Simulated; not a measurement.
## H6PbCBr3N (Pm): a band-gap study from r2SCAN to G0W0 at the band limit

Wanted: the gap of H6PbCBr3N (Pm) by functionals, hybrids and G0W0, carried to the basis limit, with what remains uncertain.

Program: an electronic-structure code. Level of theory: density functionals, hybrids, G0W0, plane waves, PAW. Results are calculated unless marked as measured.

This is a report of a sequence of runs, with most program output left out.

In doubt: masses and optical values from hybrid runs of this build are listed as unsure (step 11), which bears on the screening that GW takes from such a start.

### Step 1. The structure

The structure is monoclinic, space group Pm (No. 6). Conventional cell: a = 6.039 Å, b = 6.060 Å, c = 6.128 Å, α = 90.00°, β = 90.07°, γ = 90.00°. H has 1 N at 1.04 Å nearest. Nearest to H lie 1 C at 1.09 Å. Nearest to H lie 1 C at 1.10 Å. Pb has 6 Br at 2.98 to 3.11 Å nearest. C has 3 H at 1.09 to 1.10 Å and 1 N at 1.49 Å nearest. Farther neighbours and most contacts between anions are not listed.

The cell and positions are those that the Materials Project relaxed with its own functionals (PBE, PBE+U or r2SCAN), kept fixed. At the settings of the band run the largest force is still 0.44 eV/Å. Spin-orbit coupling is left out unless a step names it. The default PAW set here is soft_2. Its files were made with PBE.

### Step 2. r2SCAN bands

The cheap functional maps the bands first; the places of the edges decide which points the dearer methods must see.

This step: DFT, r2SCAN, plane waves, PAW.

File input.yaml:

```yaml
crystal:
  lattice:
    - [6.038531, 0.0, 0.0]
    - [0.0, 6.05968, 0.0]
    - [-0.007679, 0.0, 6.128174]
  atoms:
    - { symbol: H, position: [0.218258, 0.862101, 0.96819] }
    - { symbol: H, position: [0.177786, 0.0, 0.198636] }
    - { symbol: H, position: [0.825095, 0.851944, 0.061619] }
    - { symbol: H, position: [0.869341, 0.0, 0.811715] }
    - { symbol: H, position: [0.825095, 0.148056, 0.061619] }
    - { symbol: H, position: [0.218258, 0.137899, 0.96819] }
    - { symbol: Pb, position: [0.475266, 0.5, 0.477994] }
    - { symbol: C, position: [0.897311, 0.0, 0.98852] }
    - { symbol: Br, position: [0.430028, 0.5, 0.972748] }
    - { symbol: Br, position: [0.434852, 0.0, 0.512708] }
    - { symbol: Br, position: [0.966538, 0.5, 0.440736] }
    - { symbol: "N", position: [0.140606, 0.0, 0.032465] }
kpoints:
  mp_grid: { grid: [4, 4, 4] }
  band_path:
    path:
      - [0.0, 0.0, 0.0]
      - [0.0, 0.5, 0.0]
      - [0.0, 0.5, 0.5]
      - [0.0, 0.0, 0.5]
      - [0.0, 0.0, 0.0]
      - [-0.5, 0.0, 0.5]
      - [-0.5, 0.5, 0.5]
      - [0.0, 0.5, 0.0]
      - [-0.5, 0.5, 0.0]
      - [-0.5, 0.0, 0.0]
      - [0.0, 0.0, 0.0]
    npoints: 10
hamiltonian:
  xc: r2scan
scf:
  occupations: { method: fermi_dirac, width: 0.02 }
  n_extra_bands: 8
output:
  eigenvalues: true
  forces: true
  stress: true
  write_density: true
  write_potential: true
  elf: true
  volumetric_format: npy
```

On the command line:

```
$ dft run input.yaml --threads 3 --pin off --max-ram 92160MiB --backend cuda --events-out ev --progress --plain --runs-dir out --devices 1 --max-vram 13GiB  # rebuilt from the run's record
```

Wall time 9.7 s (1 × NVIDIA H100 80GB HBM3 (shared by 6 runs) with 3 threads of AMD EPYC 7R13 (Zen 3), shared host); peak memory 1.3 GiB; 14 s of CPU time.

Numbers from this step:

| Quantity | Value |
| --- | --- |
| pressure | -1.237 GPa |
| filled bands | 25 |
| gap | 2.452 eV |
| valence top at | E |
| conduction bottom at | k = (-0.500, 0.450, 0.500) |
| least direct gap | 2.459 eV |

The gap is indirect, with the least direct gap 0.006 eV higher.

The electronic bands at the labelled points (eV, zero at the top of the highest nominally filled band):

```
  point  band 22  band 23  band 24  band 25  band 26  band 27  band 28  band 29
      Γ    -1.58    -1.48    -1.18    -1.16     4.50     5.63     5.73     6.19
halfway    -1.57    -1.49    -1.21    -1.15     4.52     5.01     5.46     6.15
      Z    -1.46    -1.38    -1.19    -1.08     3.27     5.34     5.89     5.91
halfway    -1.57    -1.34    -1.26    -0.92     3.08     4.15     5.71     6.06
      D    -1.48    -1.38    -1.32    -0.63     2.85     2.90     5.61     6.13
halfway    -1.53    -1.44    -1.25    -0.94     2.99     4.29     5.72     6.03
      B    -1.47    -1.42    -1.19    -1.08     3.19     5.56     5.70     5.89
halfway    -1.62    -1.45    -1.18    -1.17     4.42     4.95     5.63     6.14
      Γ    -1.58    -1.48    -1.18    -1.16     4.50     5.63     5.73     6.19
halfway    -1.63    -1.34    -1.26    -1.07     4.07     4.82     5.35     5.45
      A    -1.62    -1.35    -0.95    -0.43     2.82     3.01     5.24     5.70
halfway    -1.48    -1.13    -0.95    -0.32     2.62     2.79     4.02     5.95
      E    -1.38    -0.95    -0.95     0.00     2.46     2.48     2.69     5.73
halfway    -1.53    -1.15    -1.14    -0.78     2.88     3.78     4.59     6.06
      Z    -1.46    -1.38    -1.19    -1.08     3.27     5.34     5.89     5.91
halfway    -1.54    -1.26    -1.13    -0.90     3.07     4.44     5.34     5.98
     C2    -1.64    -1.35    -0.95    -0.34     2.86     2.98     5.19     5.85
halfway    -1.58    -1.34    -1.09    -0.67     3.12     4.22     5.20     5.44
     Y2    -1.54    -1.32    -1.29    -0.78     3.32     4.74     5.44     5.53
halfway    -1.57    -1.37    -1.25    -1.21     4.55     4.96     5.56     5.57
      Γ    -1.58    -1.48    -1.18    -1.16     4.50     5.63     5.73     6.19
```

Electrostatic potential energy in the ac plane at fractional y = 0.000, with atoms of H and C and Br and N within 0.2 Å of it. With pseudopotentials it is smooth inside the atoms' cores, unlike the true potential.

Values in eV, 9 rows by 16 columns, each cell a mean:
```
 -7 -13 -22 -12   0   4   5   6   6   7   6   5  -2 -27 -48 -35
  3   4   4   4   5   6   6   7   7   7   7   6   2 -23 -35  -3
  6   6   6   6   6   4   1   1   3   6   7   6   5   2   0   4
  7   7   7   6   1 -22 -49 -53 -36  -6   5   7   7   7   7   7
  7   7   7   6  -2 -39 -65 -67 -55 -14   4   7   7   7   7   7
  6   6   5   5   4  -3 -17 -20  -9   3   6   7   7   7   7   7
  5   2 -12 -15   0   4   5   6   6   7   7   7   7   6   6   6
  1 -10 -34 -31  -3   4   5   6   7   7   7   6   5   3   0   1
-15 -47 -65 -46  -8   3   5   6   6   6   6   5  -2 -28 -51 -40
```
Columns run along a (6.0 Å; values clipped at the 3rd and 97th percentile), rows up along c (6.1 Å). Atoms in or near the plane, at fractional coordinates: H at (0.18, 0.20), H at (0.87, 0.81), C at (0.90, 0.99), Br at (0.43, 0.51), N at (0.14, 0.03).

Valence density in the ac plane at fractional y = 0.000, with atoms of H and C and Br and N within 0.2 Å of it. It is the smooth field of the valence electrons, not physical close to the nuclei.

Ten even steps from '_' (0.0 e/Å³) to '@' (3.5 e/Å³), each cell a mean:
```
--==++++::________________..--++==
........__________________..--++--
__________________________..==++::
____________________________::::..
__________________________________
____________..::....______________
__________::------::..____________
________..::::..::--..____________
________..::::..::--..____________
__________::--::--::..____________
__________....::::..______________
__________________________________
____....__________________________
__..--==..________________________
..--**++::__________________......
--**@@%%--________________..----::
==%%@@%%--________________..======
```
Columns run along a (6.0 Å), rows up along c (6.1 Å). Atoms in or near the plane, at fractional coordinates: H at (0.18, 0.20), H at (0.87, 0.81), C at (0.90, 0.99), Br at (0.43, 0.51), N at (0.14, 0.03).

### Step 3. LDA

A second semilocal functional shows how much of the gap hangs on that choice alone.

This step: DFT, LDA, plane waves, PAW.

Edit input.yaml of step 2 so:

```diff
@@ -26,14 +26,12 @@
       - [0.0, 0.0, 0.5]
-      - [0.0, 0.0, 0.0]
       - [-0.5, 0.0, 0.5]
       - [-0.5, 0.5, 0.5]
-      - [0.0, 0.5, 0.0]
       - [-0.5, 0.5, 0.0]
       - [-0.5, 0.0, 0.0]
-      - [0.0, 0.0, 0.0]
-    npoints: 10
+      - [-0.5, 0.45, 0.5]
+    npoints: 1
 hamiltonian:
-  xc: r2scan
+  xc: lda
 scf:
-  occupations: { method: fermi_dirac, width: 0.02 }
+  occupations: { method: fixed }
   n_extra_bands: 8
@@ -43,5 +41 @@
   stress: true
-  write_density: true
-  write_potential: true
-  elf: true
-  volumetric_format: npy
```

Wall time 6.8 s (1 × NVIDIA H100 80GB HBM3 (shared by 6 runs) with 3 threads); peak memory 0.93 GiB.

This step gave:

```
pressure             : -2.279 GPa
gap                  : 1.934 eV
valence top at       : E
conduction bottom at : k = (-0.500, 0.450, 0.500)
least direct gap     : 1.940 eV
```

The gap stands −0.52 eV against r2SCAN.

### Step 4. r2SCAN+SOC

Spin-orbit coupling can split or shift the edges; a non-collinear run measures by how much.

This step: DFT, r2SCAN with spin-orbit coupling, plane waves, PAW.

Edit input.yaml of step 3 so:

```diff
@@ -33,6 +33,9 @@
 hamiltonian:
-  xc: lda
+  xc: r2scan
 scf:
   occupations: { method: fixed }
-  n_extra_bands: 8
+  n_extra_bands: 16
+magnetization:
+  noncollinear: true
+  spin_orbit: true
 output:
```

The job ended after 12 s (1 × NVIDIA H100 80GB HBM3 (shared by 6 runs) with 3 threads; peak memory 1.4 GiB).

Numbers from this step:

```yaml
pressure: -1.280 GPa
gap: 1.237 eV
valence_top_at: E
conduction_bottom_at: k = (-0.500, 0.450, 0.500)
least_direct_gap: 1.246 eV
```

The gap stands −1.22 eV against r2SCAN.

### Step 5. HSE06

The screened hybrid is the usual rung above semilocal functionals: a quarter of exact exchange, cut off beyond a few ångström.

This step: DFT, HSE06, plane waves, PAW.

Edit input.yaml of step 4 so:

```diff
@@ -33,12 +33,7 @@
 hamiltonian:
-  xc: r2scan
+  xc: hse06
 scf:
   occupations: { method: fixed }
-  n_extra_bands: 16
-magnetization:
-  noncollinear: true
-  spin_orbit: true
+  n_extra_bands: 8
 output:
   eigenvalues: true
-  forces: true
-  stress: true
```

Wall time 41 s (1 × NVIDIA H100 80GB HBM3 (shared by 6 runs) with 3 threads); peak memory 1.8 GiB.

Numbers from this step:

```
gap                  : 2.735 eV
valence top at       : E
conduction bottom at : k = (-0.500, 0.450, 0.500)
least direct gap     : 2.742 eV
```

The gap stands +0.28 eV against r2SCAN.

### Step 6. PBE0

PBE0 keeps its quarter of exact exchange at all distances, which suits crystals with ε∞ near 4 best.

This step: DFT, PBE0, plane waves, PAW.

Edit input.yaml of step 5 so:

```diff
@@ -33,3 +33,3 @@
 hamiltonian:
-  xc: hse06
+  xc: pbe0
 scf:
```

Wall time 54 s (1 × NVIDIA H100 80GB HBM3 (shared by 6 runs) with 3 threads); peak memory 1.7 GiB.

Numbers from this step:

```yaml
gap: 3.370 eV
valence_top_at: E
conduction_bottom_at: k = (-0.500, 0.450, 0.500)
least_direct_gap: 3.378 eV
```

The gap stands +0.92 eV against r2SCAN.

### Step 7. Dielectric tensor

ε∞ sets how strongly the crystal screens. Perturbation theory gives it with local fields and without a sum over empty bands.

This step: dielectric response by perturbation theory, r2SCAN, plane waves, PAW.

Edit input.yaml of step 6 so:

```diff
@@ -20,20 +20,6 @@
   mp_grid: { grid: [4, 4, 4] }
-  band_path:
-    path:
-      - [0.0, 0.0, 0.0]
-      - [0.0, 0.5, 0.0]
-      - [0.0, 0.5, 0.5]
-      - [0.0, 0.0, 0.5]
-      - [-0.5, 0.0, 0.5]
-      - [-0.5, 0.5, 0.5]
-      - [-0.5, 0.5, 0.0]
-      - [-0.5, 0.0, 0.0]
-      - [-0.5, 0.45, 0.5]
-    npoints: 1
 hamiltonian:
-  xc: pbe0
+  xc: r2scan
 scf:
   occupations: { method: fixed }
-  n_extra_bands: 8
-output:
-  eigenvalues: true
+dielectric: {}
```

Wall time 96 s (1 × NVIDIA H100 80GB HBM3 (shared by 6 runs) with 3 threads); peak memory 5.4 GiB.

Numbers from this step:

```yaml
stated_error_of_eps_infinity: 0.025
```

One over ε∞ averages 0.26, near the quarter of exact exchange in PBE0.

High-frequency dielectric tensor:

```
 4.05  0.00 -0.01
 0.00  3.87  0.00
-0.01  0.00  3.77
```

### Step 8. G0W0, 2×2×2 mesh, 153 empty bands, screening to 45 eV

Now the one-shot GW correction: screening in the RPA, then the self-energy of the levels asked for.

This step: G0W0 on r2SCAN, plane waves, PAW.

Edit input.yaml of step 7 so:

```diff
@@ -19,3 +19,3 @@
 kpoints:
-  mp_grid: { grid: [4, 4, 4] }
+  mp_grid: { grid: [2, 2, 2] }
 hamiltonian:
@@ -24,2 +24,7 @@
   occupations: { method: fixed }
-dielectric: {}
+gw:
+  n_empty_bands: 153
+  ecut_chi: 45
+  qp_bands: [v4, c4]
+  qp_kpoints: band_edges
+  screening: { model: contour_deformation }
```

The job ended after 8.2 s (1 × NVIDIA H100 80GB HBM3 (shared by 6 runs) with 3 threads; peak memory 1.5 GiB; 16 s of CPU time).

Numbers from this step:

```
bands summed                                 : 178
RPA ε∞ on this mesh (eigenvalues)            : 5.010, 5.325, 5.994
plane waves in the screening matrix          : 159
G0W0 gap on the mesh                         : 3.222 eV
k of the valence top                         : -0.5, -0.5, -0.5
k of the conduction bottom                   : -0.5, -0.5, -0.5
starting gap on the mesh                     : 2.420 eV
least direct G0W0 gap on the computed points : 3.222 eV
```

The gap on the mesh goes from 2.42 eV to 3.22 eV, a correction of +0.80 eV. Between the two edge states, bare exchange in place of the xc potential would open the gap by 5.96 eV, and correlation takes back 5.16 eV. The start differs from the 2.45 eV found before because the density comes from another mesh.

### Step 9. G0W0, 2×2×2 mesh, 434 empty bands, screening to 90 eV

Bands and screening cutoff are moved together, since each hides the error of the other.

Edit input.yaml of step 8 so:

```diff
@@ -25,4 +25,4 @@
 gw:
-  n_empty_bands: 153
-  ecut_chi: 45
+  n_empty_bands: 434
+  ecut_chi: 90
   qp_bands: [v4, c4]
```

The job ended after 11 s (1 × NVIDIA H100 80GB HBM3 (shared by 6 runs) with 3 threads; peak memory 1.9 GiB).

This step gave:

```yaml
bands_summed: 459
rpa_eps_infinity_on_this_mesh_eigenvalues: 4.974, 5.265, 5.900
plane_waves_in_the_screening_matrix: 457
g0w0_gap_on_the_mesh: 3.374 eV
k_of_the_valence_top: -0.5, -0.5, -0.5
k_of_the_conduction_bottom: -0.5, -0.5, -0.5
starting_gap_on_the_mesh: 2.420 eV
least_direct_g0w0_gap_on_the_computed_points: 3.374 eV
```

Against the run with 2×2×2 mesh, 153 empty bands, screening to 45 eV, the gap moves by +0.15 eV.

### Step 10. G0W0, 2×2×2 mesh, 935 empty bands, screening to 150 eV

Edit input.yaml of step 9 so:

```diff
@@ -25,4 +25,4 @@
 gw:
-  n_empty_bands: 434
-  ecut_chi: 90
+  n_empty_bands: 935
+  ecut_chi: 150.0
   qp_bands: [v4, c4]
```

Run time: 32 s. Hardware: 1 × NVIDIA H100 80GB HBM3 (shared by 6 runs) with 3 threads; peak memory 3.1 GiB.

This step gave:

| Quantity | Value |
| --- | --- |
| bands summed | 960 |
| RPA ε∞ on this mesh (eigenvalues) | 4.966, 5.257, 5.889 |
| plane waves in the screening matrix | 933 |
| q-points in the mesh | 8 |
| G0W0 gap on the mesh | 3.506 eV |
| k of the valence top | -0.5, -0.5, -0.5 |
| k of the conduction bottom | -0.5, -0.5, -0.5 |
| starting gap on the mesh | 2.420 eV |
| Z at the valence top | 0.7679 |
| Z at the conduction bottom | 0.7876 |
| least direct G0W0 gap on the computed points | 3.506 eV |

Against the run with 2×2×2 mesh, 434 empty bands, screening to 90 eV, the gap moves by +0.13 eV.

Limits: finite bands, cutoff and mesh; no spin-orbit coupling; coarse k mesh. v1 is the top filled band, c1 the lowest empty one. Levels before and after the correction, in eV, zero at the valence-band top of each column:

```
           conduction bottom  valence top
Kohn-Sham               2.42         0.00
     G0W0               3.51         0.00
```

```
                         level  occupation  energy (eV)
Kohn-Sham  (-0.5 -0.5 -0.5) v4           2       -1.339
Kohn-Sham  (-0.5 -0.5 -0.5) v3           2       -0.901
Kohn-Sham  (-0.5 -0.5 -0.5) v2           2       -0.899
Kohn-Sham  (-0.5 -0.5 -0.5) v1           2        0.000
Kohn-Sham  (-0.5 -0.5 -0.5) c1           0        2.420
Kohn-Sham  (-0.5 -0.5 -0.5) c2           0        2.439
Kohn-Sham  (-0.5 -0.5 -0.5) c3           0        2.657
Kohn-Sham  (-0.5 -0.5 -0.5) c4           0        5.748
     G0W0  (-0.5 -0.5 -0.5) v4           2       -1.520
     G0W0  (-0.5 -0.5 -0.5) v3           2       -1.078
     G0W0  (-0.5 -0.5 -0.5) v2           2       -1.072
     G0W0  (-0.5 -0.5 -0.5) v1           2        0.000
     G0W0  (-0.5 -0.5 -0.5) c1           0        3.506
     G0W0  (-0.5 -0.5 -0.5) c2           0        3.533
     G0W0  (-0.5 -0.5 -0.5) c3           0        3.751
     G0W0  (-0.5 -0.5 -0.5) c4           0        6.957
```

How the two edges are built up, in eV (the quasiparticle level is the starting level plus Σx plus Σc less Vxc):

```
      run               edge  start      Σx     Σc     Vxc     Z    QP
178 bands        valence top   1.32  -19.54   1.98  -17.40  0.78  1.16
178 bands  conduction bottom   3.74   -7.50  -3.18  -11.33  0.79  4.38
459 bands        valence top   1.32  -19.54   1.59  -17.40  0.77  0.77
459 bands  conduction bottom   3.74   -7.50  -3.42  -11.33  0.79  4.14
960 bands        valence top   1.32  -19.54   1.33  -17.40  0.77  0.51
960 bands  conduction bottom   3.74   -7.50  -3.54  -11.33  0.79  4.02
```

### Step 11. G0W0@HSE06, 2×2×2 mesh, 434 empty bands, screening to 90 eV

The same correction from a different start measures what one shot leaves open. Bands and cutoff differ from the step before, so it is read against an earlier run that matches them.

This step: G0W0 on HSE06, plane waves, PAW.

Edit input.yaml of step 10 so:

```diff
@@ -21,3 +21,3 @@
 hamiltonian:
-  xc: r2scan
+  xc: hse06
 scf:
@@ -25,4 +25,4 @@
 gw:
-  n_empty_bands: 935
-  ecut_chi: 150.0
+  n_empty_bands: 434
+  ecut_chi: 90
   qp_bands: [v4, c4]
```

It took 33 s on 1 × NVIDIA H100 80GB HBM3 (shared by 6 runs) with 3 threads; peak memory 1.8 GiB.

Numbers from this step:

| Property | Result |
| --- | --- |
| bands summed | 459 |
| RPA ε∞ on this mesh (eigenvalues) | 4.385, 4.616, 5.117 |
| plane waves in the screening matrix | 457 |
| G0W0 gap on the mesh | 3.564 eV |
| k of the valence top | -0.5, -0.5, -0.5 |
| k of the conduction bottom | -0.5, -0.5, -0.5 |
| starting gap on the mesh | 2.781 eV |
| least direct G0W0 gap on the computed points | 3.564 eV |

Against the run with 2×2×2 mesh, 434 empty bands, screening to 90 eV on r2SCAN, the gap moves by +0.19 eV, while the start moved by +0.36 eV.

### Step 12. G0W0@r2SCAN, 2×2×2 mesh, 434 empty bands, screening to 90 eV, plasmon pole

A plasmon pole stands in for the full frequency dependence of the screening; this run shows what that costs in accuracy.

This step: G0W0 on r2SCAN, plane waves, PAW.

Edit input.yaml of step 11 so:

```diff
@@ -21,3 +21,3 @@
 hamiltonian:
-  xc: hse06
+  xc: r2scan
 scf:
@@ -29,2 +29,2 @@
   qp_kpoints: band_edges
-  screening: { model: contour_deformation }
+  screening: { model: godby_needs }
```

Elapsed: 17 s, on 1 × NVIDIA H100 80GB HBM3 (shared by 6 runs) with 3 threads; peak memory 2 GiB.

Numbers from this step:

| Quantity | Value |
| --- | --- |
| bands summed | 459 |
| plasmon-pole fit frequency | 17.53 eV |
| RPA ε∞ on this mesh (eigenvalues) | 4.974, 5.265, 5.900 |
| plane waves in the screening matrix | 457 |
| G0W0 gap on the mesh | 3.345 eV |
| k of the valence top | -0.5, -0.5, -0.5 |
| k of the conduction bottom | -0.5, -0.5, -0.5 |
| starting gap on the mesh | 2.420 eV |
| least direct G0W0 gap on the computed points | 3.345 eV |

Against the run with 2×2×2 mesh, 434 empty bands, screening to 90 eV, the gap moves by −0.03 eV.

(Part 1 of 2 ends here.)

[Paths, hosts, dates, memory and timing lines, banners, echoed tables and standing remarks are left out of the program output.]

[Logs are printed without paths, hosts, clocks, repeated set-up lines and the standing remarks that a program may print on its own settings, such as how far it seeks lower states.]

[Runs of the session that timed out or met a known fault of the program may be left out.]

[Cells called generated may have been cut or substituted from an entry of the Crystallography Open Database or the Materials Project.]

[Hosts, paths, dates, database ids (printed as entryN), source tags and the programs' standing remarks are cut or masked in the printed files.]
